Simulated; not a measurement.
# SiC/Be2C/ZrB2: a contact from a semiconductor to a metal

Wanted: barrier heights, local density of states and T(E) for SiC/Be2C/ZrB2. The semiconductor is SiC zinc blende(111), undoped, with its far face capped by hydrogen, and the metal is ZrB2 AlB2(0001), with Be2C fluorite(111) between them (whole trilayers). After relaxation the nearest pair at the metal is Zr–Be at 2.60 Å, at a slant. The common net has a side of 3.097 Å, which strains the semiconductor by +0.0 %, the layer between by +1.1 % and the metal by -2.6 %, against typed lattice constants near PBE's. The first steps treat the bulk crystals alone.

Program: an electronic-structure code. Level of theory: PBE DFT, plane waves, PAW files, in the first sound run; inputs show where later runs differ. Results are calculated unless marked as measured.

**1. Set-up**

The structure is cubic, space group F-43m (No. 216). The conventional cell has a = 4.380 Å, b = 4.380 Å, c = 4.380 Å, α = 90.00°, β = 90.00°, γ = 90.00°. Si has 4 C at 1.90 Å nearest. Nearest to C lie 4 Si at 1.90 Å. Farther neighbours are not listed.

As a file:

```cif
data_structure
_symmetry_space_group_name_H-M 'P 1'
_symmetry_Int_Tables_number 1
_cell_length_a 3.0970
_cell_length_b 3.0970
_cell_length_c 7.5866
_cell_angle_alpha 90.000
_cell_angle_beta 90.000
_cell_angle_gamma 120.000
_cell_volume 63.02
loop_
_atom_site_label
_atom_site_type_symbol
_atom_site_fract_x
_atom_site_fract_y
_atom_site_fract_z
_atom_site_occupancy
Si1 Si 0.00000 0.00000 0.00000 1
C2 C 0.00000 0.00000 0.25000 1
Si3 Si 0.33333 0.66667 0.33333 1
C4 C 0.33333 0.66667 0.58333 1
Si5 Si 0.66667 0.33333 0.66667 1
C6 C 0.66667 0.33333 0.91667 1
```

**2. Layer spacing of the electrode, 6 atoms, electrode SiC zinc blende(111)**

The electrode is held to the junction's net and relaxed along the normal; its spacing is used for the ideal lead layers.

input.yaml

```yaml
crystal:
  lattice:
    - [3.097, 0.0, 0.0]
    - [-1.5485, 2.6820806755, 0.0]
    - [0.0, 0.0, 7.5866014998]
  atoms:
    - { symbol: Si, position: [0.0, 0.0, 0.0] }
    - { symbol: C, position: [0.0, 0.0, 0.25] }
    - { symbol: Si, position: [0.3333333333, 0.6666666667, 0.3333333333] }
    - { symbol: C, position: [0.3333333333, 0.6666666667, 0.5833333333] }
    - { symbol: Si, position: [0.6666666667, 0.3333333333, 0.6666666667] }
    - { symbol: C, position: [0.6666666667, 0.3333333333, 0.9166666667] }
kpoints:
  mp_grid: { grid: [12, 12, 4] }
scf:
  occupations: { method: fermi_dirac, width: 0.1 }
  max_iter: 150
hamiltonian:
  xc: pbe
relax:
  f_tol: 0.01
  max_steps: 40
  cell: { fix: [a, b, angles] }
```

Started as:

```
dft run input.yaml --threads 4 --pin off --max-ram 12288MiB --backend cpu --events-out ev --progress --plain --runs-dir out
```

Numbers of over 12 decimals in the logs are rounded to 6 here.

The log of the run:

```text
Engine: dft, x86_64-unknown-linux-gnu
Pseudopotentials: kind: paw
Pseudopotential: Si, paw, valence charge 4, recommended cutoff 420 eV (normal), Si.paw
Pseudopotential: C, paw, valence charge 4, recommended cutoff 420 eV (normal), C.paw
Functional definition: PBE
  parameter kappa = 0.804
  parameter beta = 0.066725
  exchange = pbe_x(kappa = kappa, mu = beta*pi^2/3)
  correlation = pbe_c(beta = beta)
Crystal: 6 atoms, lattice volume = 63.017 Å³
Basis set: ecut = 420 eV, 1225 PW (Γ), exchange–correlation on 48×48×108 points (8 copies of the dense FFT grid, shifted against one another)
Bands: 18, of which v1, the nominal top of the filled ones, is band 12 counted from 1 (11 counted from 0)
Symmetry: 18 space group operations
Space group: R3m (ITA 160), of the structure as read, at distance tolerance 4.0e-5 Å
k-points: 69 of 576 (time reversal used)
Non-local potential: Si, projectors of the file, l = 0: 2, l = 1: 2, l = 2: 2
Non-local potential: C, projectors of the file, l = 0: 2, l = 1: 2, l = 2: 1
PAW form: soft (Blöchl's): semilocal exchange-correlation on the pseudo side does not see the compensation charge
PAW one-centre angular grid: Si, 110 points (default); XC on 64 Gauss nodes
PAW one-centre angular grid: C, 110 points (default); XC on 64 Gauss nodes
Initial density: superposition of atomic densities (neutral atoms: chi_scale 0, normalization atom), corrected by the library's trained network
Initial wavefunctions: pseudopotential atomic-orbital guess
Functional: x = pbe(κ = 0.804, μ = 0.219515), c = pbe(β = 0.066725)
SCF iter   1: F=—  HF=-2661.480582 eV  |F-HF|=—  |Δ(HF+E_count)|=         —  Δρ=2.38e-3  dr2=3.80e-3  ethr=1.77e-3  ⟨swp⟩=5.7  Hψ=7146  notcnv=0
preconditioner: auto → none  [insulator: Δε(μ)=1.348 eV  Ē_g=11.854 eV  σ=0.100 eV  W_gap=1.00  n_scr=4 (ndim 8)  ℏωp=22.9 eV  f_vac=0.000  D(μ)=0.00/eV (n_scr^D=0)  ε∞_Penn≈4.7]
SCF iter   2: F=—  HF=-2661.480515 eV  |F-HF|=—  |Δ(HF+E_count)|=   6.75e-5  Δρ=5.54e-4  dr2=5.85e-5  ethr=1.58e-5  ⟨swp⟩=2.3  Hψ=2588  notcnv=0
SCF iter   3: F=—  HF=-2661.480679 eV  |F-HF|=—  |Δ(HF+E_count)|=   1.64e-4  Δρ=2.58e-4  dr2=1.20e-5  ethr=2.44e-7  ⟨swp⟩=2.8  Hψ=1980  notcnv=0
iter 4 did not close the SCF: its close was put off for the readings that it lacked (scf_convergence_deferred on its scf_iter line)
SCF iter   4: F=-2661.480725 eV  HF=-2661.480725 eV  |F-HF|=1.88e-7  |Δ(HF+E_count)|=   4.61e-5  Δρ=1.36e-5  dr2=5.17e-8  ethr=5.01e-8  ⟨swp⟩=2.0  Hψ=1946  notcnv=0
iter 5 did not close the SCF: its close was put off for the readings that it lacked (scf_convergence_deferred on its scf_iter line)
SCF iter   5: F=-2661.480725 eV  HF=-2661.480725 eV  |F-HF|=7.41e-10  |Δ(HF+E_count)|=   2.12e-7  Δρ=1.49e-6  dr2=9.24e-10  ethr=2.16e-10  ⟨swp⟩=2.0  Hψ=1968  notcnv=0
SCF iter   6: F=-2661.480725 eV  HF=-2661.480725 eV  |F-HF|=2.86e-11  |Δ(HF+E_count)|=  8.76e-10  Δρ=2.40e-7  dr2=2.15e-11  ethr=3.85e-12  ⟨swp⟩=1.4  Hψ=3466  notcnv=0
SCF 1 converged in 6 iterations: F = -2661.480725 eV  dr2 = 2.15e-11
  greatest PAW one-centre occupation: 0.643 electrons in one spin orbital (limit 2), on the C atom at site 5 (counted from 0), in its partial waves of l = 0
relax step   1: F+E_penalty+E_count = -2661.48072521 eV  Δ(F+E_penalty+E_count) = +0.000e0 eV  max|allowed force component| = 6.019e-4 eV/Å  Δτ_max = 0.0000 Å  P = -0.028 GPa  Ω = 63.017 Å³  fix = [a, b, alpha, beta, gamma]  reactions: a -0.015, b -0.015 GPa  (6 SCF iters, dr2 threshold 1.00e-7 eV, accepted)
Crystal: 6 atoms, lattice volume = 63.013 Å³
Initial density: handed on by an earlier stage of this run
Initial wavefunctions: those handed on with the density
iter 1 solved again at ethr=1.37e-9 eV; its pass at ethr=3.10e-3 eV (dr2=3.29e-7 eV) is discarded
SCF iter   1: F=—  HF=-2661.480711 eV  |F-HF|=—  |Δ(HF+E_count)|=         —  Δρ=2.20e-5  dr2=3.34e-7  ethr=1.37e-9  ⟨swp⟩=2.6  Hψ=6856  notcnv=0
preconditioner: auto → none  [insulator: Δε(μ)=1.373 eV  Ē_g=11.864 eV  σ=0.100 eV  W_gap=1.00  n_scr=4 (ndim 8)  ℏωp=22.9 eV  f_vac=0.000  D(μ)=0.00/eV (n_scr^D=0)  ε∞_Penn≈4.7]
SCF iter   2: F=—  HF=-2661.480735 eV  |F-HF|=—  |Δ(HF+E_count)|=   2.39e-5  Δρ=5.92e-6  dr2=1.73e-8  ethr=1.37e-9  ⟨swp⟩=2.0  Hψ=2070  notcnv=0
iter 3 did not close the SCF: its close was put off for the readings that it lacked (scf_convergence_deferred on its scf_iter line)
SCF iter   3: F=-2661.480735 eV  HF=-2661.480735 eV  |F-HF|=8.55e-11  |Δ(HF+E_count)|=   4.46e-9  Δρ=1.91e-6  dr2=1.29e-9  ethr=7.19e-11  ⟨swp⟩=2.1  Hψ=2056  notcnv=0
iter 4 did not close the SCF: its close was put off for the readings that it lacked (scf_convergence_deferred on its scf_iter line)
SCF iter   4: F=-2661.480735 eV  HF=-2661.480735 eV  |F-HF|=1.64e-11  |Δ(HF+E_count)|=  4.00e-11  Δρ=3.09e-7  dr2=2.37e-11  ethr=5.39e-12  ⟨swp⟩=2.0  Hψ=2072  notcnv=0
iter 5 did not close the SCF: its close was put off for the readings that it lacked (scf_convergence_deferred on its scf_iter line)
SCF iter   5: F=-2661.480735 eV  HF=-2661.480735 eV  |F-HF|=9.09e-13  |Δ(HF+E_count)|=  1.96e-11  Δρ=2.92e-8  dr2=3.28e-13  ethr=1.00e-12  ⟨swp⟩=1.0  Hψ=1242  notcnv=0
iter 6 did not close the SCF: its close was put off for the readings that it lacked (scf_convergence_deferred on its scf_iter line)
SCF iter   6: F=-2661.480735 eV  HF=-2661.480735 eV  |F-HF|=1.36e-12  |Δ(HF+E_count)|=  1.36e-12  Δρ=5.76e-9  dr2=1.10e-14  ethr=1.00e-12  ⟨swp⟩=1.0  Hψ=1242  notcnv=0
SCF iter   7: F=-2661.480735 eV  HF=-2661.480735 eV  |F-HF|=9.09e-13  |Δ(HF+E_count)|=  4.55e-13  Δρ=1.24e-9  dr2=7.61e-16  ethr=1.00e-12  ⟨swp⟩=1.0  Hψ=2760  notcnv=0
SCF 2 converged in 7 iterations: F = -2661.480735 eV  dr2 = 7.61e-16
relax step   2: F+E_penalty+E_count = -2661.48073472 eV  Δ(F+E_penalty+E_count) = -9.504e-6 eV  max|allowed force component| = 1.022e-3 eV/Å  Δτ_max = 0.0000 Å  P = -0.011 GPa  Ω = 63.013 Å³  energy of the carried Pulay correction = +8.637e-6 eV  fix = [a, b, alpha, beta, gamma]  reactions: a -0.010, b -0.010 GPa  (7 SCF iters, dr2 threshold 7.10e-9 eV, accepted)
Initial wavefunctions: pseudopotential atomic-orbital guess (no wavefunctions were taken with the density)
iter 1 solved again at ethr=7.88e-8 eV; its pass at ethr=3.10e-3 eV (dr2=1.89e-5 eV) is discarded
SCF iter   1: F=—  HF=-2661.480711 eV  |F-HF|=—  |Δ(HF+E_count)|=         —  Δρ=4.10e-6  dr2=4.73e-9  ethr=7.88e-8  ⟨swp⟩=3.0  Hψ=10492  notcnv=0
eigensolver tolerance schedule: the retry pair's looser diagonalisation over-reported the residual by 3999.72 of it (diagonalisation noise at 0.11 of the residual, at the tolerance the schedule requests for it); recorded, not acted on — ethr = c·dr2/N_el stays at c = 1.0e-1
SCF iter   2: F=—  HF=-2661.480735 eV  |F-HF|=—  |Δ(HF+E_count)|=   2.39e-5  Δρ=2.24e-6  dr2=1.79e-9  ethr=1.97e-11  ⟨swp⟩=3.0  Hψ=2814  notcnv=0
SCF iter   3: F=—  HF=-2661.480735 eV  |F-HF|=—  |Δ(HF+E_count)|=  2.12e-10  Δρ=1.44e-6  dr2=6.54e-10  ethr=7.44e-12  ⟨swp⟩=1.0  Hψ=1242  notcnv=0
SCF iter   4: F=—  HF=-2661.480735 eV  |F-HF|=—  |Δ(HF+E_count)|=  4.32e-11  Δρ=9.20e-7  dr2=2.44e-10  ethr=2.72e-12  ⟨swp⟩=1.0  Hψ=1242  notcnv=0
SCF iter   5: F=—  HF=-2661.480735 eV  |F-HF|=—  |Δ(HF+E_count)|=  3.18e-12  Δρ=7.00e-7  dr2=1.37e-10  ethr=1.02e-12  ⟨swp⟩=1.0  Hψ=1242  notcnv=0
SCF iter   6: F=—  HF=-2661.480735 eV  |F-HF|=—  |Δ(HF+E_count)|=  1.36e-12  Δρ=5.38e-7  dr2=8.15e-11  ethr=1.00e-12  ⟨swp⟩=1.0  Hψ=1242  notcnv=0
iter 7 did not close the SCF: its close was put off for the readings that it lacked (scf_convergence_deferred on its scf_iter line)
SCF iter   7: F=-2661.480735 eV  HF=-2661.480735 eV  |F-HF|=3.18e-12  |Δ(HF+E_count)|=  1.82e-12  Δρ=2.87e-7  dr2=2.32e-11  ethr=1.00e-12  ⟨swp⟩=1.0  Hψ=1242  notcnv=0
iter 8 did not close the SCF: its close was put off for the readings that it lacked (scf_convergence_deferred on its scf_iter line)
SCF iter   8: F=-2661.480735 eV  HF=-2661.480735 eV  |F-HF|=1.36e-12  |Δ(HF+E_count)|=  9.09e-13  Δρ=1.05e-7  dr2=3.07e-12  ethr=1.00e-12  ⟨swp⟩=1.0  Hψ=1242  notcnv=0
iter 9 did not close the SCF: its close was put off for the readings that it lacked (scf_convergence_deferred on its scf_iter line)
SCF iter   9: F=-2661.480735 eV  HF=-2661.480735 eV  |F-HF|=9.09e-13  |Δ(HF+E_count)|=  9.09e-13  Δρ=3.65e-8  dr2=3.66e-13  ethr=1.00e-12  ⟨swp⟩=1.0  Hψ=1242  notcnv=0
iter 10 did not close the SCF: its close was put off for the readings that it lacked (scf_convergence_deferred on its scf_iter line)
SCF iter  10: F=-2661.480735 eV  HF=-2661.480735 eV  |F-HF|=1.82e-12  |Δ(HF+E_count)|=  1.82e-12  Δρ=3.81e-10  dr2=8.70e-17  ethr=1.00e-12  ⟨swp⟩=1.0  Hψ=1242  notcnv=0
SCF iter  11: F=-2661.480735 eV  HF=-2661.480735 eV  |F-HF|=2.27e-12  |Δ(HF+E_count)|=  2.73e-12  Δρ=4.02e-10  dr2=8.27e-17  ethr=1.00e-12  ⟨swp⟩=1.0  Hψ=2766  notcnv=0
SCF 3 converged in 11 iterations: F = -2661.480735 eV  dr2 = 8.27e-17
relax step   3: F+E_penalty+E_count = -2661.48073472 eV  Δ(F+E_penalty+E_count) = -4.547e-13 eV  max|allowed force component| = 1.022e-3 eV/Å  Δτ_max = 0.0000 Å  P = -0.012 GPa  Ω = 63.013 Å³  fix = [a, b, alpha, beta, gamma]  reactions: a -0.011, b -0.011 GPa  stress off target by 1.37e-2 GPa on what of the cell is left free  SCF on the basis re-selected at this cell (its energy is not comparable with the rows above)  (11 SCF iters)
basis re-selected at this cell: Δ(F+E_penalty+E_count) = -4.547e-13 eV, ΔP = -0.000 GPa vs the last step (what re-selecting the basis moved, of the pressure what is left beyond the Pulay correction that the steps carried, after the strain that the cell walked since its last selection, with what the two solves' SCF thresholds leave and, on support functions, any second-order correction that the steps lacked; it is no  [...]
SCF converged after 11 iterations
Free energy (F): -2661.480735 eV
Harris-Foulkes:  -2661.480735 eV  (|F-HF|=2.27e-12)
Internal energy: -2661.480680 eV  (E = F + TS)
E sigma→0 (E₀):  -2661.480708 eV
Entropy (-TS):   -0.000054 eV (-0.009 meV/atom)
Fermi energy:    10.071551 eV
--- Per-component energies (eV) ---
  E_band       = 82.509951
  E_kinetic    = 404.742827
  E_local      = -315.956988  (includes V_loc(G=0)·N_el)
  E_nonlocal   = 154.990211
  E_hartree    = 96.611039
  E_xc         = -315.708293
  E_vxc        = -327.066085  (∫ρ·V_xc dr)
  E_paw        = -1836.062422  (= ΣΔE_a)
  E_vpaw       = -27.422126  (= ΣTr[D̂ρ^β])
  E_aug_tail   = 0.000034  (compensation charges beyond the density's cutoff)
  E_ewald      = -850.097088
  E_smearing   = -0.000054  (= −TS)
  E_closure    = -0.000000  (closes the sum)
  Σ components = -2661.480735   (vs F -2661.480735, Δ=0.00e0)
--- Forces (eV/Å), atoms counted from 1 ---
  atom   1  Si    -0.00000000    -0.00000000     0.00102225
  atom   2  C      0.00000000     0.00000000    -0.00102213
  atom   3  Si     0.00000000    -0.00000000     0.00102225
  atom   4  C      0.00000000     0.00000000    -0.00102213
  atom   5  Si    -0.00000000    -0.00000000     0.00102225
  atom   6  C      0.00000000     0.00000000    -0.00102213
  max |Σ_I F_I| component: 3.53e-7 eV/Å
--- Stress (GPa, compression-positive) ---
       -0.010601      -0.000000       0.000000
       -0.000000      -0.010601       0.000000
        0.000000       0.000000      -0.013740
  P = ⅓ Tr σ = -0.0116 GPa (-0.116 kbar)
--- Relaxed structure (2 steps of the walk, 2 accepted, 1 SCFs on fresh bases) ---
  F+E_penalty+E_count = -2661.48073472 eV   max|allowed force component| = 1.022e-3 eV/Å   (the final SCF, on the basis selected at the relaxed cell)
  cell:  # Å, volume = 63.0125 Å³
    - [3.097000, 0, 0]
    - [-1.548500, 2.682081, 0]
    - [0, 0, 7.586017]
  atoms:
    - { symbol: Si, position: [0, 0, -3.8737420140314935e-6] }
    - { symbol: C, position: [0, 0, 0.250004] }
    - { symbol: Si, position: [0.333333, 0.666667, 0.333329] }
    - { symbol: C, position: [0.333333, 0.666667, 0.583337] }
    - { symbol: Si, position: [0.666667, 0.333333, 0.666663] }
    - { symbol: C, position: [0.666667, 0.333333, 0.916671] }
```

Wall time 5.3 s (4 threads of Intel Xeon Platinum 8488C (Sapphire Rapids), shared host); peak memory 0.51 GiB; 16 s of CPU time.

Little changed from the start: no atom moved by 0.005 Å and no cell edge by 0.1 %.

This step gave:

```yaml
free_energy: -2661.4807 eV
fermi_energy: 10.07 eV
pressure: -0.01165 GPa
```

(Part 1 of 6 ends here.)

[Logs are printed without paths, hosts, clocks, repeated set-up lines and the standing remarks that a program may print on its own settings, such as how far it seeks lower states.]

[Hosts, paths, dates, database ids (printed as entryN), source tags and the programs' standing remarks are cut or masked in the printed files.]
